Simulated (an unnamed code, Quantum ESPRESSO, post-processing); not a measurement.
## The work function of Rh(100), 5 layers, one monolayer of Se on top sites, level by level

The cell holds 6 atoms: 5 Rh and 1 Se. Cell: a = 2.687 Å, b = 2.687 Å, c = 26.600 Å, α = 90.0°, β = 90.0°, γ = 90.0°. It derives from Rh. Vacuum lies along c.

| Quantity | Value |
| --- | --- |
| method | plane-wave DFT, PBE, GBRV ultrasoft pseudopotentials (and 5 further levels or steps) |
| program | unnamed code, Quantum ESPRESSO 7.5 and post-processing |
| settings of one run | cutoff 40 Ry, smearing, Marzari-Vanderbilt smearing, smearing width 0.02 Ry, assume isolated esm, esm bc bc1, SCF threshold 1.00e-7 Ry, gbrv-pbe-1.5 potentials, 10×10×1 k-mesh |
| notes | Without a correction the vacuum potential slopes by 60 meV/Å, so no single vacuum level can be read. |
| covered face by ESM | 4.26 eV |
| covered face by the unnamed code | 4.25 eV |

At the first level (PBE, GBRV ultrasoft) the work function comes to 4.26 eV on the upper face and 5.07 eV on the lower. Over the levels tried, the uncorrected run apart, the upper face spans 4.25 eV (QE PBE SSSP efficiency, ESM bc1) to 4.54 eV (QE LDA GBRV ultrasoft, ESM bc1).

Wall times in the study that this comes from, which may hold more runs than are used here (Rh5Se, 6 atoms), on shared hosts:

| program | run | level | k-mesh | cutoff | hardware | runs | wall time |
| --- | --- | --- | --- | --- | --- | --- | --- |
| unnamed code | relaxation of atoms | PBE | 10×10×1 | 420 eV | 4 threads of Arm Neoverse V2 | 1 | 26 s |

Each time is that of one step. Some steps read the files of earlier runs, which need not all be listed here.

[Hosts, paths, dates, database ids (printed as entryN), source tags and the programs' standing remarks are cut or masked in the printed files.]

[Maps of the electrostatic potential energy from the unnamed code leave out the sawtooth potential of an applied field or a dipole correction, so their vacuum need not be flat; planar profiles and work functions include it.]
